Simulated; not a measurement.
## honeycomb SnS bilayer, AA': gap against applied field, fitted and tested on a withheld row

System: honeycomb SnS bilayer, AA', 2 S and 2 Sn in the cell. Cell as run: a = 3.625, b = 3.625, c = 24.622 Å, angles 90.0, 90.0, 120.0°, 4 atoms. From the study “Honeycomb SnS bilayer (AA') in a perpendicular field”.

Method: plane-wave DFT, PBEsol-D3(BJ), built-in PAW (set soft_1); response to a field along the normal, atoms held; PAW set soft_1. The program's warnings: vacuum below Fermi and xc potential rough in thin density. Semilocal functionals give gaps that are too small, and excitons are not included. The field series itself is without spin-orbit coupling.

The smaller of the gaps on the path and on the k-mesh, counted as 0 under 0.03 eV.

Computed values, one withheld:

```csv
applied field (V/Å),gap (eV)
-0.3,1.0623
-0.1,?
0,1.2629
0.1,1.3300
0.5,1.5686
```

Fit the rows given and predict the gap at applied field = -0.1 V/Å.

**Law.** A field shifts band edges to first order where they sit on different layers and to second order through mixing, so the gap is fitted as a parabola in the field. In symbols, E_g = c0 + c1 F + c2 F², with gap in eV.

**Fit.** Least squares on 4 rows gives c0 = 1.26442, c1 = 0.649817 and c2 = -0.082338.

```csv
applied field (V/Å),computed,fit,computed − fit
-0.3,1.0623,1.06206,0.00024
0,1.2629,1.26442,-0.00152
0.1,1.3300,1.32858,0.00142
0.5,1.5686,1.56874,-0.00014
```

The linear term is 0.65 eV per V/Å and the quadratic one -0.0823 eV per (V/Å)².

**Prediction.** At applied field = -0.1 V/Å the law predicts 1.19861 eV. The computed value is 1.1954 eV, 0.00321 below the prediction (0.3 % of it). The row lies between fitted rows, so this is an interpolation.

Measured cost of this study's runs, whether or not they are used above (PBEsol-D3(BJ), SnS, 4 atoms, k-mesh 12×12×1, cutoff 420 eV), all on 4 threads of Arm Neoverse V2, shared host:

| run | runs | wall time |
| --- | --- | --- |
| SCF, bands and DOS | 2 | 13 s each |
| SCF and bands | 3 | 7.1 to 7.3 s each |

[Logs are printed without paths, hosts, clocks, repeated set-up lines and the standing remarks that a program may print on its own settings, such as how far it seeks lower states.]

[Hosts, paths, dates, database ids (printed as entryN), source tags and the programs' standing remarks are cut or masked in the printed files.]

[Maps of the electrostatic potential energy from the program leave out the sawtooth potential of an applied field or a dipole correction, so their vacuum need not be flat; planar profiles and work functions include it.]
